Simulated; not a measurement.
Consider Zr2CO2 (MXene monolayer).

The cell holds 5 atoms: 1 C, 2 Zr and 2 O. Cell: a = 3.307 Å, b = 3.307 Å, c = 32.500 Å, α = 90.0°, β = 90.0°, γ = 120.0°. It derives from C1O2Zr2. Vacuum lies along c.

```xyz
5
Lattice="3.3075 0.0000 0.0000 -1.6537 2.8643 0.0000 0.0000 0.0000 32.5000" Properties=species:S:1:pos:R:3
C     0.0000    0.0000   16.2500
Zr    0.0000    1.9096   17.6482
Zr    1.6537    0.9548   14.8518
O     1.6537    0.9548   18.5666
O     0.0000    1.9096   13.9334
```

The structure was relaxed with PBE. The runs that relaxed it are not among those shown.

Gaps computed with an electronic-structure code without a self-energy: PBE 0.96 eV and HSE06 1.68 eV.

Q: Estimate the G0W0@PBE gap with 9×9×1 mesh, 454 empty bands, screening to 75 eV, PAW set soft_1 files.

About 1.83 eV: on its mesh the run moves the gap from 0.99 eV by +0.87 eV, and the mesh misses the edges by 0.03 eV. Among the scalar-relativistic levels given, HSE06 is nearest (−0.15 eV). Bands and cutoff are finite, so the gap is not at the basis limit. The miss can reach some tenths of an eV and take either sign; the mesh is an error of its own. The mesh in the plane is coarse for a sheet; gap and any exciton binding can still move on denser ones. The many-body steps are scalar-relativistic: spin-orbit coupling is not in them.

Wall times in the study that this comes from, which may hold more runs than are used here (Zr2CO2, 5 atoms), all on 1 × NVIDIA H100 80GB HBM3 (shared by up to 6 runs) with 3 threads of AMD EPYC 7R13 (Zen 3), shared host:

| run | level | k-mesh | cutoff | empty bands | screening cutoff | frequencies | runs | wall time |
| --- | --- | --- | --- | --- | --- | --- | --- | --- |
| cell relaxation | PBE | 9×9×1 | 420 eV | – | – | – | 1 | 19 s |
| SCF and bands | PBE | 6×6×1 | 420 eV | – | – | – | 1 | 5.4 s |
| G0W0 | PBE | 3×3×1 to 12×12×1 | 420 eV | 74 to 834 | 22.5 eV to 112.5 eV | contour deformation; plasmon pole | 9 | 5.8 s to 3 min each |
| SCF and bands | HSE06 | 6×6×1 | 420 eV | – | – | – | 1 | 32 s |
| SCF and bands | PBE, spin-orbit | 9×9×1 | 420 eV | – | – | – | 1 | 14 s |
| SCF and bands | r2SCAN | 9×9×1 | 500 eV | – | – | – | 1 | 9.6 s |
| G0W0 | HSE06 | 9×9×1 | 420 eV | 211 | 45 eV | contour deformation | 1 | 2 min |
| G0W0 (altered settings) | PBE | 6×6×1 | 420 eV | 133 | 45 eV | contour deformation | 1 | 14 s |
| SCF and optical response | PBE | 18×18×1 | 420 eV | – | – | – | 1 | 63 s |
| SCF and bands | PBE0 | 6×6×1 | 420 eV | – | – | – | 1 | 41 s |

[Paths, hosts, dates, memory and timing lines, banners, echoed tables and standing remarks are left out of the program output.]

[Logs are printed without paths, hosts, clocks, repeated set-up lines and the standing remarks that a program may print on its own settings, such as how far it seeks lower states.]

[Runs of the session that timed out or met a known fault of the program may be left out.]

[Cells called generated may have been cut or substituted from an entry of the Crystallography Open Database or the Materials Project.]

[Hosts, paths, dates, database ids (printed as entryN), source tags and the programs' standing remarks are cut or masked in the printed files.]
